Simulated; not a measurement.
# Rh(100) / 2 × (2 Cu(100), 2 Rh(100)) / Rh(100): do interface resistances add?, part 2 of 2

Do coherent reflections add up in Rh(100) / 2 × (2 Cu(100), 2 Rh(100)) / Rh(100)?

unnamed code; plane-wave DFT, PBE, PAW files; ballistic transport by layer matching (Landauer), zero bias.

So far. Step 2 (With 2 films): The lead's potential steps by 7.3 meV from period to period, small in itself. The program estimates the junction's conductance to 7 % from the k-mesh, 2.3 % from the leads' distance from neutral and 27 % from their steps; more lead layers would test the latter.

### 3. With 3 films, bilayers 3

The stack now holds 3 films; the k-mesh follows the cell, and the energies span -0.27 to 0.27 eV.

System of this step: Rh(100) / 3 × (2 Cu(100), 2 Rh(100)) / Rh(100). The cell holds 18 atoms: 12 Rh and 6 Cu. Its edges and angles: a = 2.689 Å, b = 2.689 Å, c = 32.617 Å, α = 90.0°, β = 90.0°, γ = 90.0°. It derives from Rh and Cu. Regions: lead, 8 atoms (8 Rh); films, 10 atoms (6 Cu and 4 Rh). The structure is stacked along c, and the current runs across the ab planes.

The input, input.yaml:

```yaml
crystal:
  lattice:
    - [2.6891977995, 0.0, 0.0]
    - [0.0, 2.6891977995, 0.0]
    - [0.0, 0.0, 32.6170245548]
  atoms:
    - { symbol: Rh, position: [0.0, 0.0, 0.0291496546] }
    - { symbol: Rh, position: [0.5, 0.5, 0.0874489638] }
    - { symbol: Rh, position: [0.0, 0.0, 0.145748273] }
    - { symbol: Rh, position: [0.5, 0.5, 0.2040475822] }
    - { symbol: Cu, position: [0.0, 0.0, 0.258231261] }
    - { symbol: Cu, position: [0.5, 0.5, 0.3082993092] }
    - { symbol: Rh, position: [0.0, 0.0, 0.3624829879] }
    - { symbol: Rh, position: [0.5, 0.5, 0.4207822971] }
    - { symbol: Cu, position: [0.0, 0.0, 0.4749659759] }
    - { symbol: Cu, position: [0.5, 0.5, 0.5250340241] }
    - { symbol: Rh, position: [0.0, 0.0, 0.5792177029] }
    - { symbol: Rh, position: [0.5, 0.5, 0.6375170121] }
    - { symbol: Cu, position: [0.0, 0.0, 0.6917006908] }
    - { symbol: Cu, position: [0.5, 0.5, 0.741768739] }
    - { symbol: Rh, position: [0.0, 0.0, 0.7959524178] }
    - { symbol: Rh, position: [0.5, 0.5, 0.854251727] }
    - { symbol: Rh, position: [0.0, 0.0, 0.9125510362] }
    - { symbol: Rh, position: [0.5, 0.5, 0.9708503454] }
kpoints:
  mp_grid: { grid: [14, 14, 1] }
hamiltonian:
  xc: pbe
scf:
  occupations: { method: fermi_dirac, width: 0.1 }
output:
  transmission:
    leads: [[0, 1]]
    kmesh: [28, 28]
    e_range: [-0.27, 0.27]
    de: 0.036
  write_potential: true
  write_density: true
  volumetric_format: npy
```

The run is started by

```bash
$ dft run input.yaml --threads 4 --pin off --max-ram 8192MiB --backend cpu --events-out ev --progress --plain --runs-dir out
```

Numbers of over 12 decimals in the logs are rounded to 6 here.

What it wrote:

```text
[...]
Crystal: 18 atoms, lattice volume = 235.879 Å³
Basis set: ecut = 420 eV, 4665 PW (Γ)
Bands: 191, of which v1, the nominal top of the filled ones, is band 159 counted from 1 (158 counted from 0)
Symmetry: 16 space group operations
[...]
k-points: 36 of 196
[...]
--- Transmission ---
  basis      : 69 plane waves across, 56 finite elements along
  points     : 120, standing for a mesh of 28 x 28
[...]
filled         : 16.4 meV under the level at which it is neutral
    channels       : 2.255102e0 a spin
[...]
slowest decay  : 0.0116 /Å at (0.4286, 0.2857)
  junction   : crystal 0 to crystal 0, 0.70 to 31.41 Å
    transmission   : 5.048531e-1 a spin
[...]
resistance     : 1.4364e-3 Ω µm² beyond half of each lead's own
[key lines of the parts left out:]
SCF converged after 11 iterations
Free energy (F): -116585.426250 eV
Fermi energy:    20.569756 eV
```

Run time: 2.1 min. Hardware: 4 threads of Arm Neoverse V2, shared host; peak memory 1.8 GiB; 7.3 min of CPU time.

Numbers from this step:

```
free energy                                                                : -116585.4263 eV
energy at zero smearing                                                    : -116585.0839 eV
Fermi energy                                                               : 20.57 eV
step of the lead's potential                                               : 7.4 meV
ballistic conductance of the lead                                          : 2.37e15 S/m²
estimated errors of the lead's conductance                                 : 0, 3.5, 0.7 % (band edges, k-mesh, distance from neutral)
lead conductance per cell                                                  : 2.216 G₀
conductance of the junction                                                : 5.38e14 S/m²
junction conductance per cell                                              : 0.5025 G₀
estimated errors of the junction's conductance                             : 0.6, 0.7, 7.8, 10.5, 2.1 % (energy step, band edges, k-mesh, leads' steps, distance from neutral)
area resistance that the stack adds (contact term taken off, spin by spin) : 1.436 fΩ m²
```

Per spin. The transmission, zone mean by energy, zero at the Fermi level:

```csv
energy (eV),"transmission, zone mean"
-0.270,0.353
-0.234,0.349
-0.198,0.341
-0.162,0.360
-0.126,0.403
-0.090,0.437
-0.054,0.474
-0.018,0.512
0.018,0.505
0.054,0.554
0.090,0.574
0.126,0.559
0.162,0.523
0.198,0.531
0.234,0.506
0.270,0.526
```

The conductance of the junction is 5.4e14 S/m², 10 % under the 6.0e14 S/m² of the last finished run, no more than the error estimates, leads' steps apart, of 7 and 7.8 % together. The estimate from the leads' steps, 10 %, is larger still.

### 4. With 4 films, bilayers 4

The stack now holds 4 films; the k-mesh follows the cell, and the energies span -0.27 to 0.27 eV.

System of this step: Rh(100) / 4 × (2 Cu(100), 2 Rh(100)) / Rh(100). The cell holds 22 atoms: 14 Rh and 8 Cu. Its edges and angles: a = 2.689 Å, b = 2.689 Å, c = 39.686 Å, α = 90.0°, β = 90.0°, γ = 90.0°. It derives from Rh and Cu. Regions: lead, 8 atoms (8 Rh); films, 14 atoms (8 Cu and 6 Rh). The structure is stacked along c, and the current runs across the ab planes.

The input, input.yaml:

```yaml
crystal:
  lattice:
    - [2.6891977995, 0.0, 0.0]
    - [0.0, 2.6891977995, 0.0]
    - [0.0, 0.0, 39.686266073]
  atoms:
    - { symbol: Rh, position: [0.0, 0.0, 0.0239572803] }
    - { symbol: Rh, position: [0.5, 0.5, 0.0718718409] }
    - { symbol: Rh, position: [0.0, 0.0, 0.1197864015] }
    - { symbol: Rh, position: [0.5, 0.5, 0.167700962] }
    - { symbol: Cu, position: [0.0, 0.0, 0.2122330018] }
    - { symbol: Cu, position: [0.5, 0.5, 0.2533825208] }
    - { symbol: Rh, position: [0.0, 0.0, 0.2979145606] }
    - { symbol: Rh, position: [0.5, 0.5, 0.3458291212] }
    - { symbol: Cu, position: [0.0, 0.0, 0.3903611609] }
    - { symbol: Cu, position: [0.5, 0.5, 0.4315106799] }
    - { symbol: Rh, position: [0.0, 0.0, 0.4760427197] }
    - { symbol: Rh, position: [0.5, 0.5, 0.5239572803] }
    - { symbol: Cu, position: [0.0, 0.0, 0.5684893201] }
    - { symbol: Cu, position: [0.5, 0.5, 0.6096388391] }
    - { symbol: Rh, position: [0.0, 0.0, 0.6541708788] }
    - { symbol: Rh, position: [0.5, 0.5, 0.7020854394] }
    - { symbol: Cu, position: [0.0, 0.0, 0.7466174792] }
    - { symbol: Cu, position: [0.5, 0.5, 0.7877669982] }
    - { symbol: Rh, position: [0.0, 0.0, 0.832299038] }
    - { symbol: Rh, position: [0.5, 0.5, 0.8802135985] }
    - { symbol: Rh, position: [0.0, 0.0, 0.9281281591] }
    - { symbol: Rh, position: [0.5, 0.5, 0.9760427197] }
kpoints:
  mp_grid: { grid: [14, 14, 1] }
hamiltonian:
  xc: pbe
scf:
  occupations: { method: fermi_dirac, width: 0.1 }
output:
  transmission:
    leads: [[0, 1]]
    kmesh: [28, 28]
    e_range: [-0.27, 0.27]
    de: 0.036
  write_potential: true
  write_density: true
  volumetric_format: npy
```

What it wrote:

```text
[...]
Crystal: 22 atoms, lattice volume = 287.003 Å³
Basis set: ecut = 420 eV, 5689 PW (Γ)
Bands: 234, of which v1, the nominal top of the filled ones, is band 195 counted from 1 (194 counted from 0)
Symmetry: 16 space group operations
[...]
k-points: 36 of 196
[...]
--- Transmission ---
  basis      : 69 plane waves across, 66 finite elements along
  points     : 120, standing for a mesh of 28 x 28
[...]
filled         : 16.2 meV under the level at which it is neutral
    channels       : 2.255102e0 a spin
[...]
slowest decay  : 0.0115 /Å at (0.4286, 0.2857)
  junction   : crystal 0 to crystal 0, 0.70 to 38.48 Å
    transmission   : 5.208451e-1 a spin
[...]
resistance     : 1.4978e-3 Ω µm² beyond half of each lead's own
[key lines of the parts left out:]
SCF converged after 11 iterations
Free energy (F): -142641.415304 eV
Fermi energy:    20.398459 eV
```

Wall time 2.7 min (4 threads); peak memory 2.5 GiB.

This step gave:

```
free energy                                                                : -142641.4153 eV
energy at zero smearing                                                    : -142640.9990 eV
Fermi energy                                                               : 20.40 eV
conductance of the junction                                                : 5.21e14 S/m²
junction conductance per cell                                              : 0.4864 G₀
estimated errors of the junction's conductance                             : 0.4, 0.8, 8.7, 12.8, 2.6 % (energy step, band edges, k-mesh, leads' steps, distance from neutral)
area resistance that the stack adds (contact term taken off, spin by spin) : 1.498 fΩ m²
```

Per spin. Table of transmission, zone mean by energy, zero at the Fermi level:

```csv
energy (eV),"transmission, zone mean"
-0.270,0.339
-0.234,0.339
-0.198,0.312
-0.162,0.326
-0.126,0.356
-0.090,0.418
-0.054,0.436
-0.018,0.461
0.018,0.521
0.054,0.531
0.090,0.530
0.126,0.522
0.162,0.510
0.198,0.511
0.234,0.489
0.270,0.522
```

The conductance of the junction is 5.2e14 S/m², 3.2 % under the 5.4e14 S/m² of the last finished run, within the error estimates, leads' steps apart, of 7.8 and 8.7 %. The estimate from the leads' steps, 13 %, is larger still.

### 5. With 5 films, bilayers 5

The stack now holds 5 films; the k-mesh follows the cell, and the energies span -0.27 to 0.27 eV.

System of this step: Rh(100) / 5 × (2 Cu(100), 2 Rh(100)) / Rh(100). The cell holds 26 atoms: 16 Rh and 10 Cu. Cell: a = 2.689 Å, b = 2.689 Å, c = 46.756 Å, α = 90.0°, β = 90.0°, γ = 90.0°. It derives from Rh and Cu. Regions: lead, 8 atoms (8 Rh); films, 18 atoms (10 Cu and 8 Rh). The structure is stacked along c, and the current runs across the ab planes.

The input, input.yaml:

```yaml
crystal:
  lattice:
    - [2.6891977995, 0.0, 0.0]
    - [0.0, 2.6891977995, 0.0]
    - [0.0, 0.0, 46.7555075913]
  atoms:
    - { symbol: Rh, position: [0.0, 0.0, 0.0203350375] }
    - { symbol: Rh, position: [0.5, 0.5, 0.0610051125] }
    - { symbol: Rh, position: [0.0, 0.0, 0.1016751875] }
    - { symbol: Rh, position: [0.5, 0.5, 0.1423452625] }
    - { symbol: Cu, position: [0.0, 0.0, 0.18014424] }
    - { symbol: Cu, position: [0.5, 0.5, 0.21507212] }
    - { symbol: Rh, position: [0.0, 0.0, 0.2528710975] }
    - { symbol: Rh, position: [0.5, 0.5, 0.2935411725] }
    - { symbol: Cu, position: [0.0, 0.0, 0.33134015] }
    - { symbol: Cu, position: [0.5, 0.5, 0.36626803] }
    - { symbol: Rh, position: [0.0, 0.0, 0.4040670075] }
    - { symbol: Rh, position: [0.5, 0.5, 0.4447370825] }
    - { symbol: Cu, position: [0.0, 0.0, 0.48253606] }
    - { symbol: Cu, position: [0.5, 0.5, 0.51746394] }
    - { symbol: Rh, position: [0.0, 0.0, 0.5552629175] }
    - { symbol: Rh, position: [0.5, 0.5, 0.5959329925] }
    - { symbol: Cu, position: [0.0, 0.0, 0.63373197] }
    - { symbol: Cu, position: [0.5, 0.5, 0.66865985] }
    - { symbol: Rh, position: [0.0, 0.0, 0.7064588275] }
    - { symbol: Rh, position: [0.5, 0.5, 0.7471289025] }
    - { symbol: Cu, position: [0.0, 0.0, 0.78492788] }
    - { symbol: Cu, position: [0.5, 0.5, 0.81985576] }
    - { symbol: Rh, position: [0.0, 0.0, 0.8576547375] }
    - { symbol: Rh, position: [0.5, 0.5, 0.8983248125] }
    - { symbol: Rh, position: [0.0, 0.0, 0.9389948875] }
    - { symbol: Rh, position: [0.5, 0.5, 0.9796649625] }
kpoints:
  mp_grid: { grid: [14, 14, 1] }
hamiltonian:
  xc: pbe
scf:
  occupations: { method: fermi_dirac, width: 0.1 }
output:
  transmission:
    leads: [[0, 1]]
    kmesh: [28, 28]
    e_range: [-0.27, 0.27]
    de: 0.036
  write_potential: true
  write_density: true
  volumetric_format: npy
```

What it wrote:

```text
[...]
Crystal: 26 atoms, lattice volume = 338.126 Å³
Basis set: ecut = 420 eV, 6697 PW (Γ)
Bands: 278, of which v1, the nominal top of the filled ones, is band 231 counted from 1 (230 counted from 0)
Symmetry: 16 space group operations
[...]
k-points: 36 of 196
[...]
--- Transmission ---
  basis      : 69 plane waves across, 79 finite elements along
  points     : 120, standing for a mesh of 28 x 28
[...]
filled         : 16.3 meV under the level at which it is neutral
    channels       : 2.255102e0 a spin
[...]
slowest decay  : 0.0115 /Å at (0.4286, 0.2857)
  junction   : crystal 0 to crystal 0, 0.70 to 45.55 Å
    transmission   : 4.743364e-1 a spin
[...]
resistance     : 1.5525e-3 Ω µm² beyond half of each lead's own
[key lines of the parts left out:]
SCF converged after 11 iterations
Free energy (F): -168697.406801 eV
Fermi energy:    20.278041 eV
```

Wall time 3.7 min (4 threads); peak memory 3.4 GiB.

This step gave:

```yaml
free_energy: -168697.4068 eV
energy_at_zero_smearing: -168696.9177 eV
fermi_energy: 20.28 eV
step_of_the_lead_s_potential: 7.6 meV
conductance_of_the_junction: 5.07e14 S/m²
junction_conductance_per_cell: 0.4729 G₀
estimated_errors_of_the_junction_s_conductance: 0.6, 2, 8.5, 14.5, 1.9 % (energy step, band edges, k-mesh, leads' steps, distance from neutral)
area_resistance_that_the_stack_adds_contact_term_taken_off_spin_by_spin: 1.552 fΩ m²
```

Per spin. Table of transmission, zone mean by energy, zero at the Fermi level:

```csv
energy (eV),"transmission, zone mean"
-0.270,0.306
-0.234,0.325
-0.198,0.296
-0.162,0.310
-0.126,0.349
-0.090,0.410
-0.054,0.448
-0.018,0.464
0.018,0.474
0.054,0.513
0.090,0.530
0.126,0.504
0.162,0.499
0.198,0.479
0.234,0.480
0.270,0.543
```

The conductance of the junction is 5.1e14 S/m², 2.8 % under the 5.2e14 S/m² of the last finished run, within the error estimates, leads' steps apart, of 8.7 and 8.5 %. The estimate from the leads' steps, 14 %, is larger still.

### 6. Cost and result by level

Times are for 4 threads of Arm Neoverse V2, shared host. Results by setting:

```csv
no.,bilayers,"area resistance that the stack adds (contact term taken off, spin by spin) (fΩ m²)",conductance of the junction (S/m²),time,memory (GiB)
1,2,1.243,6.01e14,2.9 min,1.2
2,3,1.436,5.38e14,2.1 min,1.8
3,4,1.498,5.21e14,2.7 min,2.5
4,5,1.552,5.07e14,3.7 min,3.4
```

### 7. With 3 films

A repeat with a changed input, to see how far the result depends on it.

This step: plane-wave DFT, PBE, PAW files; ballistic transport by layer matching (Landauer), zero bias; changed: output.transmission.e_range = [-0.1, 0.1], output.transmission.de = 0.05, output.transmission.kmesh = [7, 7].

System of this step: Rh(100) / 3 × (2 Cu(100), 2 Rh(100)) / Rh(100). The cell holds 18 atoms: 12 Rh and 6 Cu. Cell: a = 2.689 Å, b = 2.689 Å, c = 32.617 Å, α = 90.0°, β = 90.0°, γ = 90.0°. It derives from Rh and Cu. Regions: lead, 8 atoms (8 Rh); films, 10 atoms (6 Cu and 4 Rh). The structure is stacked along c, and the current runs across the ab planes.

The input, input.yaml:

```yaml
crystal:
  lattice:
    - [2.6891977995, 0.0, 0.0]
    - [0.0, 2.6891977995, 0.0]
    - [0.0, 0.0, 32.6170245548]
  atoms:
    - { symbol: Rh, position: [0.0, 0.0, 0.0291496546] }
    - { symbol: Rh, position: [0.5, 0.5, 0.0874489638] }
    - { symbol: Rh, position: [0.0, 0.0, 0.145748273] }
    - { symbol: Rh, position: [0.5, 0.5, 0.2040475822] }
    - { symbol: Cu, position: [0.0, 0.0, 0.258231261] }
    - { symbol: Cu, position: [0.5, 0.5, 0.3082993092] }
    - { symbol: Rh, position: [0.0, 0.0, 0.3624829879] }
    - { symbol: Rh, position: [0.5, 0.5, 0.4207822971] }
    - { symbol: Cu, position: [0.0, 0.0, 0.4749659759] }
    - { symbol: Cu, position: [0.5, 0.5, 0.5250340241] }
    - { symbol: Rh, position: [0.0, 0.0, 0.5792177029] }
    - { symbol: Rh, position: [0.5, 0.5, 0.6375170121] }
    - { symbol: Cu, position: [0.0, 0.0, 0.6917006908] }
    - { symbol: Cu, position: [0.5, 0.5, 0.741768739] }
    - { symbol: Rh, position: [0.0, 0.0, 0.7959524178] }
    - { symbol: Rh, position: [0.5, 0.5, 0.854251727] }
    - { symbol: Rh, position: [0.0, 0.0, 0.9125510362] }
    - { symbol: Rh, position: [0.5, 0.5, 0.9708503454] }
kpoints:
  mp_grid: { grid: [14, 14, 1] }
hamiltonian:
  xc: pbe
scf:
  occupations: { method: fermi_dirac, width: 0.1 }
output:
  transmission: { leads: [[0, 1]], kmesh: [7, 7], e_range: [-0.1, 0.1], de: 0.05 }
  write_potential: true
  write_density: true
  volumetric_format: npy
```

What it wrote:

```text
[...]
Crystal: 18 atoms, lattice volume = 235.879 Å³
Basis set: ecut = 420 eV, 4665 PW (Γ)
Bands: 191, of which v1, the nominal top of the filled ones, is band 159 counted from 1 (158 counted from 0)
Symmetry: 16 space group operations
[...]
k-points: 36 of 196
[...]
SCF iter   1: F=—  HF=-116585.528045 eV  |F-HF|=—  |Δ(HF+E_count)|=         —  Δρ=1.67e-2  dr2=2.28e1  ethr=1.77e-3  ⟨swp⟩=4.8  Hψ=20276  notcnv=0  defer=318
[...]
SCF iter  11: F=-116585.426250 eV  HF=-116585.426250 eV  |F-HF|=2.36e-8  |Δ(HF+E_count)|=  3.78e-10  Δρ=1.40e-6  dr2=2.23e-8  ethr=3.14e-11  ⟨swp⟩=2.0  Hψ=12689  notcnv=0
SCF 1 converged in 11 iterations: F = -116585.426250 eV  dr2 = 2.23e-8
[...]
transmission: 56 of 560 steps passed
transmission: 112 of 560 steps passed
[...]
transmission: 560 of 560 steps passed
SCF converged after 11 iterations
Free energy (F): -116585.426250 eV
[...]
Internal energy: -116584.741551 eV  (E = F + TS)
E sigma→0 (E₀):  -116585.083901 eV
Entropy (-TS):   -0.684699 eV (-38.039 meV/atom)
Fermi energy:    20.569756 eV
[...]
--- Band table (eV; the first three rows and the last of 36) ---
  k-point 0: bands = [... 155 lower, 20.1183, 20.2267, 20.2357, 20.2970, 20.4261, 20.4261, 20.5863, 20.7109, ... 28 higher]
  k-point 1: bands = [... 155 lower, 20.0347, 20.0996, 20.1234, 20.2130, 20.3516, 20.3598, 20.5622, 20.6459, ... 28 higher]
  k-point 2: bands = [... 155 lower, 19.7255, 19.8301, 19.8763, 19.9229, 20.1400, 20.1939, 20.5091, 20.5379, ... 28 higher]
  k-point 35: bands = [... 155 lower, 21.5765, 21.8030, 21.8030, 21.8047, 21.8047, 21.8475, 21.8475, 22.6773, ... 28 higher]
--- Transmission ---
  basis      : 69 plane waves across, 56 finite elements along
  points     : 10, standing for a mesh of 7 x 7
[...]
channels       : 2.040816e0 a spin
    conductance    : none, the energies end too early or step too widely for 300 K: set another output.transmission.e_range or a lower de, or, where they end at an eighth of basis.ecutwfc, a higher one
    slowest decay  : 0.0138 /Å at (0.4286, 0.2857)
  junction   : crystal 0 to crystal 0, 0.70 to 31.41 Å
    transmission   : 5.261832e-1 a spin
[...]
```

Wall time 31 s (4 threads); peak memory 1.8 GiB; 2 min of CPU time.

Residual by cycle:

cycle, log10 residual and a bar from the least value:
```
        1        1.4 ##############################
        2        0.9 ############################
        3        0.1 ##########################
        4       -1.1 ######################
        5       -1.8 ###################
        6       -4.1 ############
        7       -4.1 ############
        8       -4.9 #########
        9       -6.1 #####
       10       -7.0 ##
       11       -7.7
```

The run finished with changed settings (output.transmission.e_range = [-0.1, 0.1], output.transmission.de = 0.05 and output.transmission.kmesh = [7, 7]); it serves as a test.

### 8. What came out

```yaml
area_resistance_2_films: 1.24 fΩ m²
area_resistance_3_films: 1.44 fΩ m²
area_resistance_4_films: 1.50 fΩ m²
area_resistance_5_films: 1.55 fΩ m²
```

**Reading.** The stack adds 1.2 fΩ m² with 2 films and 1.6 fΩ m² with 5. From 3 films on no step exceeds the two runs' error estimates together, so further interfaces add little that these runs resolve. Atoms sit on ideal sites and aren't relaxed. The program's error estimate for the conductance, leads' steps apart, is near 8.7 %. The program's estimate of the error from the leads' steps alone runs to 27 %, although the steps are small; only longer leads would test it. Cu(100) is stretched by 5.2 % in plane to fit Rh(100), at its own atomic volume.

[Logs are printed without paths, hosts, clocks, repeated set-up lines and the standing remarks that a program may print on its own settings, such as how far it seeks lower states.]

[Hosts, paths, dates, database ids (printed as entryN), source tags and the programs' standing remarks are cut or masked in the printed files.]
